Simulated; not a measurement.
## λ, α²F and ρ(T) of TiSiB in the AlB2 type

Aim: how strongly do electrons couple to phonons in TiSiB in the AlB2 type, and what resistivity does that give?

Program: an electronic-structure code. Level of theory: DFT PBE, scalar-relativistic, plane waves, PAW; PAW set soft_1. Results are calculated unless marked as measured.

The structure was built from a prototype and need not be the compound's stable phase.

## 1. The structure

It takes space group P-6m2 (No. 187, hexagonal). The conventional cell has a = 3.662 Å, b = 3.662 Å, c = 3.845 Å, α = 90.00°, β = 90.00°, γ = 120.00°. Nearest to Ti lie 6 Si at 2.86 Å and 6 B at 2.86 Å. Nearest to B lie 3 Si at 2.11 Å and 6 Ti at 2.86 Å. Si has 3 B at 2.11 Å and 6 Ti at 2.86 Å nearest. Farther neighbours are not listed.

## 2. Rough relaxation

Large forces or a large pressure at the start call for a first relaxation with loose thresholds.

input.yaml

```yaml
crystal:
  lattice:
    - [3.66193, 0.0, 0.0]
    - [-1.83097, 3.17132, 0.0]
    - [0.0, 0.0, 3.84503]
  atoms:
    - { symbol: Ti, position: [0.0, 0.0, 0.0] }
    - { symbol: B, position: [0.33333333, 0.66666667, 0.5] }
    - { symbol: Si, position: [0.66666667, 0.33333333, 0.5] }
kpoints:
  mp_grid: { grid: [6, 6, 6] }
hamiltonian:
  xc: pbe
  pseudopotentials: { kind: paw, paw: { folder: soft_1 } }
scf:
  occupations: { method: gaussian, width: 0.1 }
output:
  forces: true
  stress: true
  eigenvalues: true
relax:
  adjacent_minimum: "off"
  f_tol: 0.05
  max_steps: 80
  cell: { stress_tol: 0.5 }
```

Launch:

```
dft run input.yaml --threads 4 --pin off --max-ram 12288MiB --backend cpu --events-out ev --progress --plain --runs-dir out
```

Numbers of over 12 decimals in the logs are rounded to 6 here.

What it wrote:

```text
The last accepted step is kept in <dir> (removed where the run ends without a failure and the disk answers)
Engine: dft, aarch64-unknown-linux-gnu
Pseudopotentials: kind: paw
Pseudopotential: Ti, paw, valence charge 12, recommended cutoff 420 eV (normal), soft_1/Ti.paw
Pseudopotential: B, paw, valence charge 3, recommended cutoff 420 eV (normal), soft_1/B.paw
Pseudopotential: Si, paw, valence charge 4, recommended cutoff 420 eV (normal), soft_1/Si.paw
Functional definition: PBE
  parameter kappa = 0.804
  parameter beta = 0.066725
  exchange = pbe_x(kappa = kappa, mu = beta*pi^2/3)
  correlation = pbe_c(beta = beta)
Crystal: 3 atoms, lattice volume = 44.653 Å³
Basis set: ecut = 420 eV, 877 PW (Γ), exchange–correlation on 50×50×54 points (8 copies of the dense FFT grid, shifted against one another)
Bands: 14, of which v1, the nominal top of the filled ones, is band 10 counted from 1 (9 counted from 0)
Symmetry: 12 space group operations
Space group: P-6m2 (ITA 187), of the structure as read, at distance tolerance 3.5e-5 Å
k-points: 28 of 216 (time reversal used)
Non-local potential: Ti, projectors of the file, l = 0: 3, l = 1: 2, l = 2: 3, l = 3: 1
Non-local potential: B, projectors of the file, l = 0: 2, l = 1: 2, l = 2: 1
Non-local potential: Si, projectors of the file, l = 0: 2, l = 1: 2, l = 2: 1
PAW form: soft (Blöchl's): semilocal exchange-correlation on the pseudo side does not see the compensation charge
PAW one-centre angular grid: Ti, 590 points (default); XC on 64 Gauss nodes
PAW one-centre angular grid: B, 110 points (default); XC on 64 Gauss nodes
PAW one-centre angular grid: Si, 110 points (default); XC on 64 Gauss nodes
Initial density: superposition of atomic densities (chi_scale 0.1, normalization cell, long waves kept (reshape's long-wave potential 0.00 eV rms))
Initial wavefunctions: pseudopotential atomic-orbital guess
Functional: x = pbe(κ = 0.804, μ = 0.219515), c = pbe(β = 0.066725)
SCF iter   1: F=—  HF=-3291.996958 eV  |F-HF|=—  |Δ(HF+E_count)|=         —  Δρ=5.19e-2  dr2=2.03e0  ethr=3.10e-3  ⟨swp⟩=5.4  Hψ=2106  notcnv=0
preconditioner: auto → none  [metal: Δε(μ)=0.063 eV  Ē_g=6.561 eV  σ=0.100 eV  W_gap=0.34  n_scr=8 (ndim 8)  ℏωp=18.4 eV  f_vac=0.000  D(μ)=2.87/eV (n_scr^D=22)  sad-step TF]
SCF iter   2: F=—  HF=-3291.806077 eV  |F-HF|=—  |Δ(HF+E_count)|=   1.91e-1  Δρ=3.55e-2  dr2=9.90e-1  ethr=3.10e-3  ⟨swp⟩=1.6  Hψ=638  notcnv=0  defer=1
SCF iter   3: F=—  HF=-3291.646296 eV  |F-HF|=—  |Δ(HF+E_count)|=   1.60e-1  Δρ=6.47e-3  dr2=2.27e-2  ethr=3.10e-3  ⟨swp⟩=2.3  Hψ=634  notcnv=0
SCF iter   4: F=—  HF=-3291.641065 eV  |F-HF|=—  |Δ(HF+E_count)|=   5.23e-3  Δρ=1.18e-3  dr2=3.80e-4  ethr=1.20e-4  ⟨swp⟩=2.4  Hψ=822  notcnv=0  defer=4
SCF iter   5: F=—  HF=-3291.641140 eV  |F-HF|=—  |Δ(HF+E_count)|=   7.56e-5  Δρ=2.59e-4  dr2=2.38e-5  ethr=2.00e-6  ⟨swp⟩=2.4  Hψ=531  notcnv=0  defer=4
SCF iter   6: F=—  HF=-3291.641144 eV  |F-HF|=—  |Δ(HF+E_count)|=   3.28e-6  Δρ=7.30e-5  dr2=1.63e-6  ethr=1.25e-7  ⟨swp⟩=2.1  Hψ=538  notcnv=0  defer=4
SCF iter   7: F=-3291.641143 eV  HF=-3291.641143 eV  |F-HF|=2.32e-8  |Δ(HF+E_count)|=   1.89e-7  Δρ=1.55e-5  dr2=7.71e-8  ethr=5.26e-10  ⟨swp⟩=3.8  Hψ=1543  notcnv=0
SCF 1 converged in 7 iterations: F = -3291.641143 eV  dr2 = 7.71e-8
  greatest PAW one-centre occupation: 0.999 electrons in one spin orbital (limit 2), on the Ti atom at site 0 (counted from 0), in its partial waves of l = 0
relax step   1: F+E_penalty+E_count = -3291.64114332 eV  Δ(F+E_penalty+E_count) = +0.000e0 eV  max|allowed force component| = 4.318e-17 eV/Å  Δτ_max = 0.0000 Å  P = -24.849 GPa  Ω = 44.653 Å³  (7 SCF iters, dr2 threshold 1.00e-7 eV, accepted)
Crystal: 3 atoms, lattice volume = 39.617 Å³
Basis set: ecut = 420 eV, 763 PW (Γ), exchange–correlation on 50×50×54 points (8 copies of the dense FFT grid, shifted against one another)
Initial density: handed on by an earlier stage of this run
Initial wavefunctions: those handed on with the density
iter 1 solved again at ethr=6.36e-4 eV; its pass at ethr=3.10e-3 eV (dr2=1.21e-1 eV) is discarded
SCF iter   1: F=—  HF=-3292.324652 eV  |F-HF|=—  |Δ(HF+E_count)|=         —  Δρ=1.32e-2  dr2=1.22e-1  ethr=6.36e-4  ⟨swp⟩=1.0  Hψ=2591  notcnv=0
preconditioner: auto → none  [metal: Δε(μ)=0.009 eV  Ē_g=6.892 eV  σ=0.100 eV  W_gap=0.05  n_scr=8 (ndim 8)  ℏωp=19.6 eV  f_vac=0.000  D(μ)=3.55/eV (n_scr^D=52)]
SCF iter   2: F=—  HF=-3292.303331 eV  |F-HF|=—  |Δ(HF+E_count)|=   2.13e-2  Δρ=3.74e-3  dr2=7.52e-3  ethr=6.36e-4  ⟨swp⟩=2.4  Hψ=580  notcnv=0
SCF iter   3: F=—  HF=-3292.301909 eV  |F-HF|=—  |Δ(HF+E_count)|=   1.42e-3  Δρ=8.04e-4  dr2=1.43e-4  ethr=3.96e-5  ⟨swp⟩=1.9  Hψ=435  notcnv=0
SCF iter   4: F=—  HF=-3292.301931 eV  |F-HF|=—  |Δ(HF+E_count)|=   2.24e-5  Δρ=2.64e-4  dr2=1.50e-5  ethr=7.55e-7  ⟨swp⟩=2.1  Hψ=523  notcnv=0
iter 5 did not close the SCF: its close was put off for the readings that it lacked (scf_convergence_deferred on its scf_iter line)
SCF iter   5: F=-3292.301932 eV  HF=-3292.301932 eV  |F-HF|=3.67e-8  |Δ(HF+E_count)|=   8.11e-7  Δρ=2.84e-5  dr2=1.70e-7  ethr=7.89e-8  ⟨swp⟩=2.2  Hψ=530  notcnv=0
SCF iter   6: F=-3292.301932 eV  HF=-3292.301932 eV  |F-HF|=9.56e-10  |Δ(HF+E_count)|=   1.63e-8  Δρ=4.08e-6  dr2=4.20e-9  ethr=8.93e-10  ⟨swp⟩=2.0  Hψ=1388  notcnv=0
SCF 2 converged in 6 iterations: F = -3292.301932 eV  dr2 = 4.20e-9
relax step   2: F+E_penalty+E_count = -3292.30193231 eV  Δ(F+E_penalty+E_count) = -6.608e-1 eV  max|allowed force component| = 1.049e-16 eV/Å  Δτ_max = 0.0000 Å  P = -16.116 GPa  Ω = 39.617 Å³  energy of the carried Pulay correction = +1.701e-3 eV  (6 SCF iters, dr2 threshold 3.00e-7 eV, accepted)
Crystal: 3 atoms, lattice volume = 35.648 Å³
Basis set: ecut = 420 eV, 695 PW (Γ), exchange–correlation on 50×50×54 points (8 copies of the dense FFT grid, shifted against one another)
iter 1 solved again at ethr=3.79e-4 eV; its pass at ethr=3.10e-3 eV (dr2=7.20e-2 eV) is discarded
SCF iter   1: F=—  HF=-3292.590598 eV  |F-HF|=—  |Δ(HF+E_count)|=         —  Δρ=1.08e-2  dr2=7.26e-2  ethr=3.79e-4  ⟨swp⟩=1.0  Hψ=2607  notcnv=0
preconditioner: auto → none  [metal: Δε(μ)=0.062 eV  Ē_g=7.460 eV  σ=0.100 eV  W_gap=0.33  n_scr=8 (ndim 8)  ℏωp=20.6 eV  f_vac=0.000  D(μ)=1.96/eV (n_scr^D=20)]
SCF iter   2: F=—  HF=-3292.575740 eV  |F-HF|=—  |Δ(HF+E_count)|=   1.49e-2  Δρ=2.97e-3  dr2=4.35e-3  ethr=3.79e-4  ⟨swp⟩=2.3  Hψ=560  notcnv=0
SCF iter   3: F=—  HF=-3292.574835 eV  |F-HF|=—  |Δ(HF+E_count)|=   9.05e-4  Δρ=6.23e-4  dr2=5.82e-5  ethr=2.29e-5  ⟨swp⟩=2.5  Hψ=516  notcnv=0
SCF iter   4: F=—  HF=-3292.574866 eV  |F-HF|=—  |Δ(HF+E_count)|=   3.09e-5  Δρ=1.66e-4  dr2=4.78e-6  ethr=3.06e-7  ⟨swp⟩=2.4  Hψ=538  notcnv=0
iter 5 did not close the SCF: its close was put off for the readings that it lacked (scf_convergence_deferred on its scf_iter line)
SCF iter   5: F=-3292.574867 eV  HF=-3292.574867 eV  |F-HF|=1.33e-8  |Δ(HF+E_count)|=   8.46e-7  Δρ=1.28e-5  dr2=4.12e-8  ethr=2.52e-8  ⟨swp⟩=2.6  Hψ=554  notcnv=0
SCF iter   6: F=-3292.574867 eV  HF=-3292.574867 eV  |F-HF|=1.56e-10  |Δ(HF+E_count)|=  9.60e-10  Δρ=1.90e-6  dr2=5.25e-10  ethr=2.17e-10  ⟨swp⟩=2.1  Hψ=1215  notcnv=0
the search or the solves at the SCF's close seem to have found levels that the self-consistency loop had missed (the run counts 1). By its estimate they hold under 1e-12 electrons; where the run keeps them, the occupations were computed again with them
SCF 3 converged in 6 iterations: F = -3292.574867 eV  dr2 = 5.25e-10
relax step   3: F+E_penalty+E_count = -3292.57486713 eV  Δ(F+E_penalty+E_count) = -2.729e-1 eV  max|allowed force component| = 9.869e-17 eV/Å  Δτ_max = 0.0000 Å  P = -3.468 GPa  Ω = 35.648 Å³  energy of the carried Pulay correction = +3.198e-3 eV  (6 SCF iters, dr2 threshold 3.00e-7 eV, accepted)
[...]
relax step   4: F+E_penalty+E_count = -3292.59090049 eV  Δ(F+E_penalty+E_count) = -1.603e-2 eV  max|allowed force component| = 1.156e-16 eV/Å  Δτ_max = 0.0000 Å  P = +1.364 GPa  Ω = 34.220 Å³  energy of the carried Pulay correction = +3.789e-3 eV  (6 SCF iters, dr2 threshold 3.00e-7 eV, accepted)
[...]
relax step   5: F+E_penalty+E_count = -3292.59690964 eV  Δ(F+E_penalty+E_count) = -6.009e-3 eV  max|allowed force component| = 4.934e-17 eV/Å  Δτ_max = 0.0000 Å  P = -0.112 GPa  Ω = 34.673 Å³  energy of the carried Pulay correction = +3.597e-3 eV  (6 SCF iters, dr2 threshold 3.00e-7 eV, accepted)
Basis set: ecut = 420 eV, 671 PW (Γ), exchange–correlation on 48×48×48 points (8 copies of the dense FFT grid, shifted against one another)
Initial wavefunctions: pseudopotential atomic-orbital guess (no wavefunctions were taken with the density)
iter 1 solved again at ethr=1.28e-7 eV; its pass at ethr=3.10e-3 eV (dr2=2.43e-5 eV) is discarded
SCF iter   1: F=—  HF=-3292.594134 eV  |F-HF|=—  |Δ(HF+E_count)|=         —  Δρ=2.66e-4  dr2=2.72e-6  ethr=1.28e-7  ⟨swp⟩=3.0  Hψ=3292  notcnv=0
preconditioner: auto → none  [insulator: Δε(μ)=0.144 eV  Ē_g=7.552 eV  σ=0.100 eV  W_gap=0.63  n_scr=8 (ndim 8)  ℏωp=20.9 eV  f_vac=0.000  D(μ)=1.05/eV (n_scr^D=8)  ε∞_Penn≈8.7]
SCF iter   2: F=—  HF=-3292.594126 eV  |F-HF|=—  |Δ(HF+E_count)|=   8.30e-6  Δρ=1.37e-4  dr2=8.32e-7  ethr=1.43e-8  ⟨swp⟩=2.6  Hψ=665  notcnv=0
SCF iter   3: F=—  HF=-3292.594130 eV  |F-HF|=—  |Δ(HF+E_count)|=   4.07e-6  Δρ=6.98e-6  dr2=1.59e-8  ethr=4.38e-9  ⟨swp⟩=2.0  Hψ=628  notcnv=0
iter 4 did not close the SCF: its close was put off for the readings that it lacked (scf_convergence_deferred on its scf_iter line)
SCF iter   4: F=-3292.594130 eV  HF=-3292.594130 eV  |F-HF|=3.66e-10  |Δ(HF+E_count)|=   2.12e-9  Δρ=2.04e-6  dr2=6.89e-10  ethr=8.37e-11  ⟨swp⟩=2.4  Hψ=584  notcnv=0
iter 5 did not close the SCF: its close was put off for the readings that it lacked (scf_convergence_deferred on its scf_iter line)
SCF iter   5: F=-3292.594130 eV  HF=-3292.594130 eV  |F-HF|=4.59e-11  |Δ(HF+E_count)|=  6.23e-10  Δρ=3.97e-7  dr2=5.53e-11  ethr=3.63e-12  ⟨swp⟩=2.6  Hψ=647  notcnv=0
SCF iter   6: F=-3292.594130 eV  HF=-3292.594130 eV  |F-HF|=1.36e-12  |Δ(HF+E_count)|=  1.73e-11  Δρ=6.66e-8  dr2=5.12e-13  ethr=1.00e-12  ⟨swp⟩=1.6  Hψ=1089  notcnv=0
SCF 6 converged in 6 iterations: F = -3292.594130 eV  dr2 = 5.12e-13
relax step   6: F+E_penalty+E_count = -3292.59412974 eV  Δ(F+E_penalty+E_count) = +2.780e-3 eV  max|allowed force component| = 6.785e-17 eV/Å  Δτ_max = 0.0000 Å  P = -0.135 GPa  Ω = 34.673 Å³  stress off target by 4.45e-1 GPa  SCF on the basis re-selected at this cell (its energy is not comparable with the rows above)  (6 SCF iters)
basis re-selected at this cell: Δ(F+E_penalty+E_count) = +2.780e-3 eV, ΔP = -0.023 GPa vs the last step (what re-selecting the basis moved, of the pressure what is left beyond the Pulay correction that the steps carried, after the strain that the cell walked since its last selection, with what the two solves' SCF thresholds leave and, on support functions, any second-order correction that the steps lacked; it is no measure of the basis error at this ecutwfc). The dense FFT grid was sized anew with the basis: this SCF ran on 24×24×24 points, the steps before it on 25×25×27, so part of this shift can come from that change (see relax.cell in the input reference). [rest of the remark cut]
SCF converged after 6 iterations
Free energy (F): -3292.594130 eV
Harris-Foulkes:  -3292.594130 eV  (|F-HF|=1.36e-12)
Internal energy: -3292.588865 eV  (E = F + TS)
E sigma→0 (E₀):  -3292.591497 eV
Entropy (-TS):   -0.005265 eV (-1.755 meV/atom)
Fermi energy:    14.070126 eV
--- Per-component energies (eV) ---
  E_band       = -111.889748
  E_kinetic    = 375.868784
  E_local      = -976.836074  (includes V_loc(G=0)·N_el)
  E_nonlocal   = 92.293414
  E_hartree    = 405.023818
  E_xc         = -207.833597
  E_vxc        = -235.174924  (∫ρ·V_xc dr)
  E_paw        = -1632.344460  (= ΣΔE_a)
  E_vpaw       = -178.088538  (= ΣTr[D̂ρ^β])
  E_aug_tail   = -0.000037  (compensation charges beyond the density's cutoff)
  E_ewald      = -1348.760714
  E_smearing   = -0.005265  (= −TS)
  E_closure    = 0.000000  (closes the sum)
  Σ components = -3292.594130   (vs F -3292.594130, Δ=0.00e0)
--- Forces (eV/Å), atoms counted from 1 ---
  atom   1  Ti     0.00000000     0.00000000     0.00000000
  atom   2  B      0.00000000    -0.00000000     0.00000000
  atom   3  Si    -0.00000000     0.00000000     0.00000000
  max |Σ_I F_I| component: 4.63e-17 eV/Å
--- Stress (GPa, compression-positive) ---
        0.020755       0.000000       0.000000
        0.000000       0.020755       0.000000
        0.000000       0.000000      -0.445372
  P = ⅓ Tr σ = -0.1346 GPa (-1.346 kbar)
--- Band table (eV; the first three rows and the last of 28) ---
  k-point 0: bands = [... 6 lower, 10.2553, 11.5052, 11.5377, 14.7802, 14.7802, 15.5127, 15.5127, 15.9651]
  k-point 1: bands = [... 6 lower, 10.4984, 10.4984, 13.2751, 13.6806, 13.6806, 15.7067, 15.7067, 16.2591]
  k-point 2: bands = [... 6 lower, 11.1306, 11.1306, 12.7887, 12.7887, 14.5332, 14.5332, 14.6696, 17.0519]
  k-point 27: bands = [... 6 lower, 7.7250, 9.7582, 10.1397, 15.5702, 15.9758, 16.2496, 16.3938, 16.6642]
--- Relaxed structure (5 steps of the walk, 5 accepted, 1 SCFs on fresh bases) ---
  F+E_penalty+E_count = -3292.59412974 eV   max|allowed force component| = 6.785e-17 eV/Å   (the final SCF, on the basis selected at the relaxed cell)
  cell:  # Å, volume = 34.6727 Å³
    - [3.444096, 2.7150318206620567e-6, 0.0]
    - [-1.722050, 2.982674, 0.0]
    - [0.0, 0.0, 3.375254]
  atoms:
    - { symbol: Ti, position: [0, 0, 0.0] }
    - { symbol: B, position: [0.333333, 0.666667, 0.5] }
    - { symbol: Si, position: [0.666667, 0.333333, 0.5] }
```

Elapsed: 4.1 s, on 4 threads of Arm Neoverse V1, shared host; peak memory 0.34 GiB.

Relaxation path:

```tsv
step	energy less that of the first step (eV)	largest force component (eV/Å)	pressure (GPa)	volume (Å³)
1	0.0000	0.0000	-24.85	44.65
2	-0.6608	0.0000	-16.12	39.62
3	-0.9337	0.0000	-3.47	35.65
4	-0.9498	0.0000	1.36	34.22
5	-0.9558	0.0000	-0.11	34.67
6*	-0.9530	0.0000	-0.13	34.67
```

Relaxation steps marked * repeat the geometry before them on a plane-wave basis chosen anew for their cell, so energy and pressure can jump there.

The run keeps the 12 symmetry operations that it works with, so distortions that break them were not tested.

```tsv
cell as run	before	after	change
a (Å)	3.662	3.444	-5.9 %
b (Å)	3.662	3.444	-5.9 %
c (Å)	3.845	3.375	-12.2 %
volume (Å³/atom)	14.88	11.56	-22.4 %
```

The relaxed structure:

```cif
data_structure
_symmetry_space_group_name_H-M 'P 1'
_symmetry_Int_Tables_number 1
_cell_length_a 3.4441
_cell_length_b 3.4441
_cell_length_c 3.3753
_cell_angle_alpha 90.000
_cell_angle_beta 90.000
_cell_angle_gamma 120.000
_cell_volume 34.67
loop_
_atom_site_label
_atom_site_type_symbol
_atom_site_fract_x
_atom_site_fract_y
_atom_site_fract_z
_atom_site_occupancy
Ti1 Ti 0.00000 0.00000 0.00000 1
B2 B 0.33333 0.66667 0.50000 1
Si3 Si 0.66667 0.33333 0.50000 1
```

This step gave:

```yaml
pressure: -0.1346 GPa
volume_per_atom: 11.56 Å³/atom
metallic_on_mesh: yes
gap_on_the_k_mesh: 0 eV
```

The largest force is now zero by symmetry and the largest stress component 0.45 GPa.

## 3. Relaxing cell and atoms

The structure is brought to rest under this functional.

input.yaml, the sections that differ from step 2:

```yaml
crystal:
  lattice:
    - [3.4440962783, 2.715e-06, 0.0]
    - [-1.7220504904, 2.9826735125, 0.0]
    - [0.0, 0.0, 3.3752536102]
  atoms:
    - { symbol: Ti, position: [0.0, 0.0, 0.0] }
    - { symbol: B, position: [0.3333333333, 0.6666666667, 0.5] }
    - { symbol: Si, position: [0.6666666667, 0.3333333333, 0.5] }
kpoints:
  mp_grid: { grid: [12, 12, 10] }
relax:
  adjacent_minimum: "off"
  f_tol: 0.005
  max_steps: 80
  cell: { stress_tol: 0.05 }
# hamiltonian, scf, output: as in step 2
```

What it wrote:

```text
[the first part of the log is left out]
  E_vxc        = -235.168597  (∫ρ·V_xc dr)
  E_paw        = -1632.353888  (= ΣΔE_a)
  E_vpaw       = -178.100158  (= ΣTr[D̂ρ^β])
  E_aug_tail   = -0.000037  (compensation charges beyond the density's cutoff)
  E_ewald      = -1348.351406
  E_smearing   = -0.008872  (= −TS)
  E_closure    = 0.000000  (closes the sum)
  Σ components = -3292.582961   (vs F -3292.582961, Δ=0.00e0)
[...]
--- Stress (GPa, compression-positive) ---
       -0.020536       0.000000      -0.000000
        0.000000      -0.020536      -0.000000
       -0.000000      -0.000000      -0.008750
  P = ⅓ Tr σ = -0.0166 GPa (-0.166 kbar)
--- Band table (eV; the first three rows and the last of 114) ---
[...]
--- Relaxed structure (3 steps of the walk, 3 accepted, 1 SCFs on fresh bases) ---
[...]
cell:  # Å, volume = 34.7077 Å³
    - [3.441232, 2.712737154245343e-6, 0.0]
    - [-1.720619, 2.980193, 0.0]
    - [0.0, 0.0, 3.384285]
  atoms:
    - { symbol: Ti, position: [0, 0, 0.0] }
    - { symbol: B, position: [0.333333, 0.666667, 0.500000] }
    - { symbol: Si, position: [0.666667, 0.333333, 0.500000] }
```

It took 6.8 s on 4 threads; peak memory 0.41 GiB.

Relaxation path:

```tsv
step	energy less that of the first step (eV)	largest force component (eV/Å)	pressure (GPa)	volume (Å³)
1	0.0000	0.0000	0.00	34.67
2	-0.0001	0.0000	-0.09	34.72
3	-0.0002	0.0000	-0.02	34.71
4	-0.0002	0.0000	-0.02	34.71
```

The log counts 1 steps on a newly chosen plane-wave basis, not all of them marked here; energy and pressure can jump at such steps.

```tsv
conventional cell, symmetrised	before	after	change
a (Å)	3.444	3.441	-0.1 %
b (Å)	3.444	3.441	-0.1 %
c (Å)	3.375	3.384	+0.3 %
volume (Å³/atom)	11.56	11.57	+0.1 %
```

Final coordinates:

```xyz
3
Lattice="3.4412 0.0000 0.0000 -1.7206 2.9802 0.0000 0.0000 0.0000 3.3843" Properties=species:S:1:pos:R:3 pbc="T T T"
Ti    0.0000    0.0000    0.0000
B     0.0000    1.9868    1.6921
Si    1.7206    0.9934    1.6921
```

Numbers from this step:

| Item | Value |
| --- | --- |
| pressure | -0.01661 GPa |
| volume per atom | 11.57 Å³/atom |

The largest force is now zero by symmetry and the largest stress component 0.021 GPa.

## 4. Relaxing tightly for phonons

No force is left; the cell is relaxed once more with another smearing and tight thresholds.

input.yaml, the sections that differ from step 3:

```yaml
crystal:
  lattice:
    - [3.4412323245, 2.7127e-06, 0.0]
    - [-1.7206185116, 2.980193257, 0.0]
    - [0.0, 0.0, 3.3842851491]
  atoms:
    - { symbol: Ti, position: [0.0, 0.0, 0.0] }
    - { symbol: B, position: [0.3333333333, 0.6666666667, 0.5] }
    - { symbol: Si, position: [0.6666666667, 0.3333333333, 0.5] }
kpoints:
  mp_grid: { grid: [9, 9, 8] }
scf:
  occupations: { method: methfessel_paxton, width: 0.2 }
relax:
  adjacent_minimum: "off"
  f_tol: 0.001
  max_steps: 60
  cell: { stress_tol: 0.01 }
# hamiltonian, output: as in step 3
```

What it wrote:

```text
[the first part of the log is left out]
  E_vxc        = -235.182969  (∫ρ·V_xc dr)
  E_paw        = -1632.347590  (= ΣΔE_a)
  E_vpaw       = -178.092628  (= ΣTr[D̂ρ^β])
  E_aug_tail   = -0.000037  (compensation charges beyond the density's cutoff)
  E_ewald      = -1348.498190
  E_smearing   = 0.000765  (= −TS)
  E_closure    = 0.000000  (closes the sum)
  Σ components = -3292.582082   (vs F -3292.582082, Δ=0.00e0)
[...]
--- Stress (GPa, compression-positive) ---
        0.004015       0.000000       0.000000
       -0.000000       0.004015      -0.000000
        0.000000      -0.000000       0.001290
  P = ⅓ Tr σ = 0.0031 GPa (0.031 kbar)
--- Band table (eV; the first three rows and the last of 60) ---
[...]
--- Relaxed structure (3 steps of the walk, 3 accepted, 1 SCFs on fresh bases) ---
[...]
cell:  # Å, volume = 34.6957 Å³
    - [3.441659, 2.7130841873358916e-6, 0]
    - [-1.720832, 2.980563, 0]
    - [0, 0, 3.382274]
  atoms:
    - { symbol: Ti, position: [0, 0, 0] }
    - { symbol: B, position: [0.333333, 0.666667, 0.500000] }
    - { symbol: Si, position: [0.666667, 0.333333, 0.500000] }
```

It took 3.7 s on 4 threads; peak memory 0.37 GiB; 13 s of CPU time.

Little changed from the start: no atom moved by 0.005 Å and no cell edge by 0.1 %.

Numbers from this step:

```
pressure : 0.003107 GPa
```

The largest force is now zero by symmetry and the largest stress component 0.0040 GPa, small enough for phonons.

(Part 1 of 3 ends here.)

[Logs are printed without paths, hosts, clocks, repeated set-up lines and the standing remarks that a program may print on its own settings, such as how far it seeks lower states.]

[Hosts, paths, dates, database ids (printed as entryN), source tags and the programs' standing remarks are cut or masked in the printed files.]
